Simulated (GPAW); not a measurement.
# Calculated records

```json
{"subject": "2H-VSe2 monolayer in an electric field", "lattice_ang": [[3.3436, 0.0, 0.0], [-1.6718, 2.8956, 0.0], [0.0, 0.0, 19.2029]], "atoms": [["Se", 0.3333, 0.6667, 0.4166], ["V", 1.0, 0.0, 0.5], ["Se", 0.3333, 0.6667, 0.5834]], "method": "GPAW, PAW setups; slab in vacuum (and 2 further levels or steps)", "program": "GPAW 26.7.0", "settings_of_one_run": "mode pw, cutoff 400 eV, PBE, k mesh (12, 12), fermi-dirac smearing, smearing width 0.05 eV, nbands 160, dipole on, probe 5.8 Å, vac 8 Å, collinear spin, starting moments 0 1 0 μB", "cost": "9 runs, 39 min in all on 1 thread of Arm Neoverse V1, shared host (the runs of this entry)", "notes": "One magnetic start was tried; another order may lie lower. The layer’s cell and atoms come from the relaxation; spin-orbit coupling and temperature are left out.", "results": {"work_function_both_faces": "5.45 eV", "dipole_along_the_normal": "1.5e-4 e Å, near the numerical noise", "induced_dipole_per_field": "0.295 e Å per V/Å", "out_of_plane_polarisability_per_area_alpha_eps_0_a": "5.51 Å"}}
```

[Logs are printed without paths, hosts, clocks, repeated set-up lines and the standing remarks that a program may print on its own settings, such as how far it seeks lower states.]

[Hosts, paths, dates, database ids (printed as entryN), source tags and the programs' standing remarks are cut or masked in the printed files.]
